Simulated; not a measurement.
# Mo2NO2 MXene monolayer in a perpendicular field

Aim: how the Mo2NO2 MXene monolayer screens a field along its normal, and what the field does to its bands. A positive field points along +c.

Main program and level: unnamed code; plane-wave DFT, PBE-D3(BJ), built-in PAW (set soft_1); PAW set soft_1.

## (1) Starting point

The cell holds 5 atoms: 2 O, 2 Mo and 1 N. Its edges and angles: a = 2.953 Å, b = 2.953 Å, c = 40.192 Å, α = 90.0°, β = 90.0°, γ = 120.0°. Vacuum lies along c.

## (2) Relaxation

The starting cell is a guess, so the in-plane lattice and the atoms are relaxed first, with the slab cut off from its images along the normal.

input.yaml

```yaml
crystal:
  lattice:
    - [2.953236, 0.0, 0.0]
    - [-1.476618, 2.5575773994, 0.0]
    - [0.0, 0.0, 40.1923190102]
  atoms:
    - { symbol: O, position: [0.3333333333, 0.6666666667, 0.4428706887] }
    - { symbol: Mo, position: [0.6666666667, 0.3333333333, 0.4710076882], spin: 1.0 }
    - { symbol: "N", position: [0.0, 0.0, 0.5] }
    - { symbol: Mo, position: [0.3333333333, 0.6666666667, 0.5289923118], spin: 1.0 }
    - { symbol: O, position: [0.6666666667, 0.3333333333, 0.5571293113] }
  periodic: [true, true, false]
magnetization:
  spin_polarized: true
kpoints:
  mp_grid: { grid: [12, 12, 1] }
hamiltonian:
  xc: pbe
  dispersion: d3bj
  pseudopotentials: { kind: paw, paw: { folder: soft_1 } }
scf:
  occupations: { method: fermi_dirac, width: 0.05 }
  convergence: { dr2_threshold: 1.0e-09 }
relax:
  f_tol: 0.004
  max_steps: 90
  cell: {}
output:
  write_potential: true
  write_density: true
  volumetric_format: npy
```

On the command line:

```bash
dft run input.yaml --threads 2 --pin off --max-ram 3072MiB --backend cpu --events-out ev --progress --plain --runs-dir out
```

Numbers of over 12 decimals in the logs are rounded to 6 here.

Log:

```text
Warning: relax.cell: scf.convergence.dr2_threshold = 1e-9 eV is looser than the 2.34812587126e-10 eV advised for a relaxation that steers and ends on the stress (1e-10 eV for each atom of the cell: 5, times the square of relax.cell.stress_2d_tol = 0.05 N/m over 14.6 Å (the atoms' height at the walk's start and 5 Å past either face), 3.426e-2 GPa, over a crystal's default 0.05). What an SCF threshold leaves in a stress goes as its square root, and in the free energy as the threshold itself, and one threshold admits the most on a small cell: [figures from the program's tests cut] Set scf.convergence.dr2_threshold to 2.34812587126e-10 eV or tighter. [rest of the remark cut]
Engine: dft, aarch64-unknown-linux-gnu
Pseudopotentials: kind: paw
Pseudopotential: O, paw, valence charge 6, recommended cutoff 420 eV (normal), soft_1/O.paw
Pseudopotential: Mo, paw, valence charge 14, recommended cutoff 420 eV (normal), soft_1/Mo.paw
Pseudopotential: N, paw, valence charge 5, recommended cutoff 420 eV (normal), soft_1/N.paw
Functional definition: PBE
  parameter kappa = 0.804
  parameter beta = 0.066725
  exchange = pbe_x(kappa = kappa, mu = beta*pi^2/3)
  correlation = pbe_c(beta = beta)
Crystal: 5 atoms, lattice volume = 303.578 Å³
Basis set: ecut = 420 eV, 5835 PW (Γ), exchange–correlation on 40×40×540 points (8 copies of the dense FFT grid, shifted against one another)
Bands: 29, of which v1, the nominal top of the filled ones, is band 23 counted from 1 (22 counted from 0)
Symmetry: 12 space group operations
Space group: P-3m1 (ITA 164), of the structure as read, at distance tolerance 6.7e-5 Å
Magnetic group: BNS 164.85 (UNI 1315), of the structure as read, at distance tolerance 6.7e-5 Å
k-points: 19 of 144
Non-local potential: O, projectors of the file, l = 0: 2, l = 1: 2, l = 2: 1
Non-local potential: Mo, projectors of the file, l = 0: 3, l = 1: 2, l = 2: 2, l = 3: 1
Non-local potential: N, projectors of the file, l = 0: 2, l = 1: 2, l = 2: 1
PAW form: soft (Blöchl's): semilocal exchange-correlation on the pseudo side does not see the compensation charge
PAW one-centre angular grid: O, 110 points (default); XC on 64 Gauss nodes
PAW one-centre angular grid: Mo, 590 points (default); XC on 64 Gauss nodes
PAW one-centre angular grid: N, 110 points (default); XC on 64 Gauss nodes
Initial density: superposition of atomic densities (neutral atoms: chi_scale 0, normalization atom)
Starting moments: Σ|m| = 2 μB on 2 of 5 sites
Initial wavefunctions: pseudopotential atomic-orbital guess
Functional: x = pbe(κ = 0.804, μ = 0.219515), c = pbe(β = 0.066725)
SCF iter   1: F=—  HF=-11438.296661 eV  |F-HF|=—  |Δ(HF+E_count)|=         —  Δρ=4.65e-2 (↑4.65e-2 ↓4.24e-2)  dr2=2.76e1  dr2_m=7.88e-2  M=1.196 μB ∫|m|=1.239 μB  β_m=0.30  ethr=3.10e-3  ⟨swp⟩=15.7  Hψ=9165  notcnv=0
Mixer restart at iter 1: flushing history
preconditioner: auto → LDOS  [metal: Δε(μ)=0.032 eV  Ē_g=11.719 eV  σ=0.050 eV  W_gap=0.16  n_scr=24 (ndim 8)  ℏωp=11.5 eV  f_vac=0.805  D(μ)=2.98/eV (n_scr^D=16)]
spin=Collinear: LDOS preconditioning applied to the charge; magnetization (m = ρ↑ − ρ↓) channel mixes plain (no charge-response kernel on spin).
SCF iter   2: F=—  HF=-11434.102272 eV  |F-HF|=—  |Δ(HF+E_count)|=    4.19e0  Δρ=2.90e-2 (↑2.90e-2 ↓2.65e-2)  dr2=1.13e1  dr2_m=3.81e-2  M=1.153 μB ∫|m|=1.203 μB  β_m=0.53  ethr=3.10e-3  ⟨swp⟩=4.6  Hψ=3305  notcnv=0  defer=23
SCF iter   3: F=—  HF=-11431.763378 eV  |F-HF|=—  |Δ(HF+E_count)|=    2.34e0  Δρ=4.86e-3 (↑4.80e-3 ↓4.86e-3)  dr2=2.48e-1  dr2_m=4.89e-3  M=0.974 μB ∫|m|=1.029 μB  β_m=0.61  ethr=3.10e-3  ⟨swp⟩=5.2  Hψ=3987  notcnv=0  defer=12
SCF iter   4: F=—  HF=-11431.822425 eV  |F-HF|=—  |Δ(HF+E_count)|=         —  Δρ=4.52e-3 (↑4.52e-3 ↓4.19e-3)  dr2=1.64e-2  dr2_m=4.83e-2  M=0.478 μB ∫|m|=0.520 μB  β_m=0.61  ethr=5.52e-4  ⟨swp⟩=4.0  Hψ=2588  notcnv=0  defer=8
SCF iter   5: F=—  HF=-11431.823159 eV  |F-HF|=—  |Δ(HF+E_count)|=   7.35e-4  Δρ=2.70e-3 (↑2.70e-3 ↓2.67e-3)  dr2=1.51e-3  dr2_m=1.96e-2  M=0.348 μB ∫|m|=0.378 μB  β_m=0.80  ethr=3.65e-5  ⟨swp⟩=3.8  Hψ=2840  notcnv=0  defer=8
SCF iter   6: F=—  HF=-11431.825259 eV  |F-HF|=—  |Δ(HF+E_count)|=   2.10e-3  Δρ=8.86e-4 (↑7.31e-4 ↓8.86e-4)  dr2=7.64e-4  dr2_m=1.56e-3  M=0.115 μB ∫|m|=0.124 μB  β_m=0.82  ethr=3.35e-6  ⟨swp⟩=4.2  Hψ=3178  notcnv=0  defer=8
SCF iter   7: F=—  HF=-11431.825352 eV  |F-HF|=—  |Δ(HF+E_count)|=   9.34e-5  Δρ=2.43e-4 (↑2.43e-4 ↓2.22e-4)  dr2=4.02e-5  dr2_m=1.40e-4  M=0.036 μB ∫|m|=0.039 μB  β_m=0.88  ethr=1.70e-6  ⟨swp⟩=3.4  Hψ=2599  notcnv=0  defer=8
SCF iter   8: F=—  HF=-11431.825475 eV  |F-HF|=—  |Δ(HF+E_count)|=   1.22e-4  Δρ=5.10e-5 (↑5.10e-5 ↓4.42e-5)  dr2=1.03e-5  dr2_m=4.35e-6  M=0.005 μB ∫|m|=0.006 μB  β_m=0.93  ethr=8.93e-8  ⟨swp⟩=4.7  Hψ=3115  notcnv=0  defer=6
SCF iter   9: F=—  HF=-11431.825474 eV  |F-HF|=—  |Δ(HF+E_count)|=   8.83e-7  Δρ=1.93e-5 (↑1.93e-5 ↓1.82e-5)  dr2=2.73e-6  dr2_m=4.49e-7  M=0.000 μB ∫|m|=0.001 μB  β_m=0.88  ethr=2.29e-8  ⟨swp⟩=3.2  Hψ=2510  notcnv=0  defer=6
SCF iter  10: F=—  HF=-11431.825475 eV  |F-HF|=—  |Δ(HF+E_count)|=   1.04e-6  Δρ=6.96e-6 (↑6.96e-6 ↓5.68e-6)  dr2=1.23e-7  dr2_m=8.80e-8  M=0.000 μB ∫|m|=0.000 μB  β_m=0.91  ethr=6.06e-9  ⟨swp⟩=3.2  Hψ=2519  notcnv=0  defer=6
SCF iter  11: F=—  HF=-11431.825475 eV  |F-HF|=—  |Δ(HF+E_count)|=   1.65e-7  Δρ=2.15e-6 (↑2.15e-6 ↓2.14e-6)  dr2=1.64e-8  dr2_m=8.01e-9  M=-0.000 μB ∫|m|=0.000 μB  β_m=0.90  ethr=2.72e-10  ⟨swp⟩=3.7  Hψ=2891  notcnv=0  defer=6
SCF iter  12: F=—  HF=-11431.825475 eV  |F-HF|=—  |Δ(HF+E_count)|=   1.08e-8  Δρ=1.21e-6 (↑9.94e-7 ↓1.21e-6)  dr2=7.31e-9  dr2_m=1.08e-9  M=0.000 μB ∫|m|=0.000 μB  β_m=0.80  ethr=3.64e-11  ⟨swp⟩=4.1  Hψ=2909  notcnv=0  defer=6
SCF iter  13: F=—  HF=-11431.825475 eV  |F-HF|=—  |Δ(HF+E_count)|=   3.69e-8  Δρ=2.60e-7 (↑2.60e-7 ↓2.16e-7)  dr2=8.79e-11  dr2_m=1.24e-10  M=0.000 μB ∫|m|=0.000 μB  β_m=0.90  ethr=1.62e-11  ⟨swp⟩=3.6  Hψ=2804  notcnv=0  defer=6
SCF iter  14: F=-11431.825475 eV  HF=-11431.825475 eV  |F-HF|=8.73e-11  |Δ(HF+E_count)|=   5.30e-9  Δρ=8.86e-8 (↑5.64e-8 ↓8.86e-8)  dr2=1.92e-11  dr2_m=8.74e-12  M=0.000 μB ∫|m|=0.000 μB  ethr=1.00e-12  ⟨swp⟩=9.3  Hψ=9504  notcnv=0
[...]
relax step   7: F+E_penalty+E_count = -11432.42293773 eV  Δ(F+E_penalty+E_count) = -7.407e-4 eV  max|allowed force component| = 9.637e-3 eV/Å  Δτ_max = 0.0030 Å  P = +0.081 N/m  Ω = 342.103 Å³  energy of the carried Pulay correction = -1.452e-2 eV  fix = [c, alpha, beta]  reactions: c +0.000 N/m  (10 SCF iters, accepted)
relax step   8: F+E_penalty+E_count = -11432.42290927 eV  Δ(F+E_penalty+E_count) = +2.846e-5 eV  max|allowed force component| = 8.040e-5 eV/Å  Δτ_max = 0.0002 Å  P = +0.001 N/m  Ω = 342.208 Å³  energy of the carried Pulay correction = -1.456e-2 eV  fix = [c, alpha, beta]  reactions: c +0.000 N/m  (7 SCF iters, accepted)
relax step   9: F+E_penalty+E_count = -11432.45720783 eV  Δ(F+E_penalty+E_count) = -3.430e-2 eV  max|allowed force component| = 1.301e-3 eV/Å  Δτ_max = 0.0000 Å  P = +0.783 N/m  Ω = 342.208 Å³  fix = [c, alpha, beta]  reactions: c +0.000 N/m  stress off target by 7.83e-1 N/m on what of the cell is left free  SCF on the basis re-selected at this cell (its energy is not comparable with the rows above)  (6 SCF iters)
relax step  10: F+E_penalty+E_count = -11432.45758226 eV  Δ(F+E_penalty+E_count) = -3.744e-4 eV  max|allowed force component| = 1.548e-3 eV/Å  Δτ_max = 0.0042 Å  P = +0.054 N/m  Ω = 343.548 Å³  energy of the carried Pulay correction = -4.977e-4 eV  fix = [c, alpha, beta]  reactions: c +0.000 N/m  (10 SCF iters, accepted)
relax step  11: F+E_penalty+E_count = -11432.45754490 eV  Δ(F+E_penalty+E_count) = +3.736e-5 eV  max|allowed force component| = 3.416e-6 eV/Å  Δτ_max = 0.0005 Å  P = +0.000 N/m  Ω = 343.661 Å³  energy of the carried Pulay correction = -5.406e-4 eV  fix = [c, alpha, beta]  reactions: c +0.000 N/m  (7 SCF iters, accepted)
iter 1 solved again at ethr=1.71e-7 eV; its pass at ethr=3.10e-3 eV (dr2=7.67e-5 eV) is discarded
SCF iter   1: F=—  HF=-11432.457749 eV  |F-HF|=—  |Δ(HF+E_count)|=         —  Δρ=1.33e-5 (↑1.33e-5 ↓1.33e-5)  dr2=1.29e-7  dr2_m=3.47e-11  M=-0.000 μB ∫|m|=0.000 μB  β_m=0.65  ethr=1.71e-7  ⟨swp⟩=7.2  Hψ=15316  notcnv=0
spin=Collinear: LDOS preconditioning applied to the charge; magnetization (m = ρ↑ − ρ↓) channel mixes plain (no charge-response kernel on spin).
SCF iter   2: F=—  HF=-11432.457982 eV  |F-HF|=—  |Δ(HF+E_count)|=   2.33e-4  Δρ=4.65e-6 (↑4.65e-6 ↓4.65e-6)  dr2=2.42e-8  dr2_m=2.23e-11  M=-0.000 μB ∫|m|=0.000 μB  β_m=0.55  ethr=2.87e-10  ⟨swp⟩=5.1  Hψ=3730  notcnv=0
SCF iter   3: F=—  HF=-11432.458053 eV  |F-HF|=—  |Δ(HF+E_count)|=   7.14e-5  Δρ=2.11e-6 (↑2.11e-6 ↓2.11e-6)  dr2=2.52e-9  dr2_m=1.72e-11  M=-0.000 μB ∫|m|=0.000 μB  β_m=0.68  ethr=5.37e-11  ⟨swp⟩=4.3  Hψ=2442  notcnv=0
SCF iter   4: F=-11432.458095 eV  HF=-11432.458094 eV  |F-HF|=2.65e-7  |Δ(HF+E_count)|=   4.11e-5  Δρ=1.35e-7 (↑1.35e-7 ↓1.26e-7)  dr2=1.39e-10  dr2_m=2.84e-12  M=-0.000 μB ∫|m|=0.000 μB  ethr=2.22e-12  ⟨swp⟩=16.7  Hψ=11553  notcnv=0
the starting moments were not kept: the SCF closed with an absolute magnetisation of 1.7e-5 μB, where they sum to 2 μB in size (2 sites). That is at most 0.1 of that sum. Measured as dr2_m measures the in/out step, that magnetisation stands 5.9e-11 eV from none, at or under the dr2_threshold of 1.0e-9 eV: it is no larger than a step whose dr2_m would equal this threshold.
SCF 12 converged in 4 iterations: F = -11432.458095 eV  dr2 = 1.39e-10
relax step  12: F+E_penalty+E_count = -11432.45809459 eV  Δ(F+E_penalty+E_count) = -5.497e-4 eV  max|allowed force component| = 3.499e-5 eV/Å  Δτ_max = 0.0000 Å  P = +0.004 N/m  Ω = 343.661 Å³  fix = [c, alpha, beta]  reactions: c +0.000 N/m  stress off target by 4.44e-3 N/m on what of the cell is left free  SCF on the basis re-selected at this cell (its energy is not comparable with the rows above)  (4 SCF iters)
basis re-selected at this cell: Δ(F+E_penalty+E_count) = -5.497e-4 eV, ΔP = +0.004 N/m vs the last step (what re-selecting the basis moved, of the pressure what is left beyond the Pulay correction that the steps carried, after the strain that the cell walked since its last selection, with what the two solves' SCF thresholds leave and, on support functions, any second-order correction that the steps lacked; it is no m [...]
WARN: The output density's exchange-correlation potential varies sharply where the density is thin. Do not read a vacuum level from v_tot or v_xc, or from such a field of the output density. On a cell that repeats whose density bears no net charge and no dipole along the vacuum's axis use v_es (v_loc + v_h of the components); under efield.dipole_correction with no amplitude use v_es + v_field, which holds any externa [...]
SCF converged after 4 iterations
Magnetization: -0.0000 μB (22.5000 up, 22.5000 down)
Absolute magnetization: 0.0000 μB (∫|ρ↑−ρ↓|, with the PAW one-centre terms)
Spin contamination: 0.0000 ħ² per cell (⟨S²⟩ above its minimum at these occupations)
Per-site moments (μB) at R_I (Å): [(1.4696448633168948e-7, 0.862531), (-5.05999867464554e-6, 0.862531), (-7.949322196211503e-7, 0.863399), (-5.059998674636807e-6, 0.862531), (1.4696448633577557e-7, 0.862531)]
Free energy (F): -11432.458095 eV
Harris-Foulkes:  -11432.458094 eV  (|F-HF|=2.65e-7)
Internal energy: -11432.433293 eV  (E = F + TS)
E sigma→0 (E₀):  -11432.445694 eV
Entropy (-TS):   -0.024802 eV (-4.960 meV/atom)
Fermi energy:    -6.112550 eV
--- Per-component energies (eV) ---
  E_band       = -1171.872272
  E_kinetic    = 1310.920515
  E_local      = -182464.468451  (includes V_loc(G=0)·N_el)
  E_nonlocal   = 435.074715
  E_hartree    = 90333.477661
  E_xc         = -554.628174
  E_vxc        = -696.956271  (∫ρ·V_xc dr)
  E_paw        = -6875.246238  (= ΣΔE_a)
  E_vpaw       = -423.402346  (= ΣTr[D̂ρ^β])
  E_aug_tail   = 0.002516  (compensation charges beyond the density's cutoff)
  E_ewald      = 86383.634432
  E_disp       = -1.200268  (pairwise vdW)
  E_smearing   = -0.024802  (= −TS)
  E_closure    = 0.000000  (closes the sum)
  Σ components = -11432.458095   (vs F -11432.458095, Δ=0.00e0)
--- Forces (eV/Å), atoms counted from 1 ---
  atom   1  O      0.00000000    -0.00000000    -0.00001440
  atom   2  Mo    -0.00000000    -0.00000000     0.00003499
  atom   3  N      0.00000000    -0.00000000     0.00000000
  atom   4  Mo     0.00000000    -0.00000000    -0.00003499
  atom   5  O      0.00000000     0.00000000     0.00001440
  max |Σ_I F_I| component: 1.16e-17 eV/Å
--- 2D stress c σ (N/m, compression-positive) ---
        0.004439       0.000000       0.000000
        0.000000       0.004439      -0.000000
        0.000000      -0.000000       0.000000
  P = ½ c Tr σ = 0.0044 N/m
--- Band table (eV; the first three rows and the last of 38) ---
  k-point 0 ↑: bands = [... 19 lower, -9.0980, -8.5994, -8.5994, -6.4383, -5.3806, -5.3806, -4.5045, -3.5667, ... 2 higher]
  k-point 1 ↑: bands = [... 19 lower, -8.9541, -8.1480, -8.0676, -6.6043, -5.3212, -5.1586, -4.4748, -3.6740, ... 2 higher]
  k-point 2 ↑: bands = [... 19 lower, -8.9658, -7.9043, -7.4622, -6.5356, -5.0766, -4.9025, -4.4055, -3.6862, ... 2 higher]
  k-point 18 ↓: bands = [... 19 lower, -10.1649, -6.9505, -6.9505, -6.8089, -4.5603, -4.5603, -3.9344, -2.2736, ... 2 higher]
  the weakly bound empty levels are not read free of the cell's end (no_gap_told)
--- Relaxed structure (10 steps of the walk, 10 accepted, 2 SCFs on fresh bases) ---
  F+E_penalty+E_count = -11432.45809459 eV   max|allowed force component| = 3.499e-5 eV/Å   (the final SCF, on the basis selected at the relaxed cell)
  cell:  # Å, volume = 343.6613 Å³
    - [3.142161, 0, 0]
    - [-1.571081, 2.721192, 0]
    - [0, 0, 40.1923190102]
  atoms:
    - { symbol: O, position: [0.333333, 0.666667, 0.448154] }
    - { symbol: Mo, position: [0.666667, 0.333333, 0.474025] }
    - { symbol: N, position: [0, 0, 0.5] }
    - { symbol: Mo, position: [0.333333, 0.666667, 0.525975] }
    - { symbol: O, position: [0.666667, 0.333333, 0.551846] }
```

The job ended after 3.3 min (2 threads of Arm Neoverse V1, shared host; peak memory 0.76 GiB).

Relaxation path:

```
step  energy less that of the first step (eV)  largest force component (eV/Å)  volume (Å³)
   1                                   0.0000                          0.8939       303.58
   2                                  -0.2667                          0.9281       323.02
   3                                  -0.4712                          1.4013       354.30
   4                                  -0.5636                          0.4032       345.71
   5                                  -0.5829                          0.5047       346.15
   6                                  -0.5967                          0.0849       340.79
   7                                  -0.5975                          0.0096       342.10
   8                                  -0.5974                          0.0001       342.21
  9*                                  -0.6317                          0.0013       342.21
  10                                  -0.6321                          0.0015       343.55
  11                                  -0.6321                          0.0000       343.66
 12*                                  -0.6326                          0.0000       343.66
```

Relaxation steps marked * repeat the geometry before them on a plane-wave basis chosen anew for their cell, so energy and pressure can jump there.

The run keeps the 12 symmetry operations that it works with, so distortions that break them were not tested.

```
cell as run  before  after  change
      a (Å)   2.953  3.142  +6.4 %
      b (Å)   2.953  3.142  +6.4 %
```

The atoms that moved most (Å, along periodic axes as changes of fractional coordinates times the final cell, across vacuum about the mean position):

```
atom     dx     dy      dz  length
  O1  0.000  0.000   0.212   0.212
  O5  0.000  0.000  -0.212   0.212
 Mo2  0.000  0.000   0.121   0.121
 Mo4  0.000  0.000  -0.121   0.121
```

Final coordinates:

```cif
data_structure
_symmetry_space_group_name_H-M 'P 1'
_symmetry_Int_Tables_number 1
_cell_length_a 3.1422
_cell_length_b 3.1422
_cell_length_c 40.1923
_cell_angle_alpha 90.000
_cell_angle_beta 90.000
_cell_angle_gamma 120.000
_cell_volume 343.66
loop_
_atom_site_label
_atom_site_type_symbol
_atom_site_fract_x
_atom_site_fract_y
_atom_site_fract_z
_atom_site_occupancy
O1 O 0.33333 0.66667 0.44815 1
Mo2 Mo 0.66667 0.33333 0.47402 1
N3 N 0.00000 0.00000 0.50000 1
Mo4 Mo 0.33333 0.66667 0.52598 1
O5 O 0.66667 0.33333 0.55185 1
```

This step gave:

- energy at zero smearing: -11432.4457 eV

The lattice constant a goes from 2.953 to 3.142 Å.

(Part 1 of 2 ends here.)

[Logs are printed without paths, hosts, clocks, repeated set-up lines and the standing remarks that a program may print on its own settings, such as how far it seeks lower states.]

[Hosts, paths, dates, database ids (printed as entryN), source tags and the programs' standing remarks are cut or masked in the printed files.]

[Maps of the electrostatic potential energy from the program leave out the sawtooth potential of an applied field or a dipole correction, so their vacuum need not be flat; planar profiles and work functions include it.]
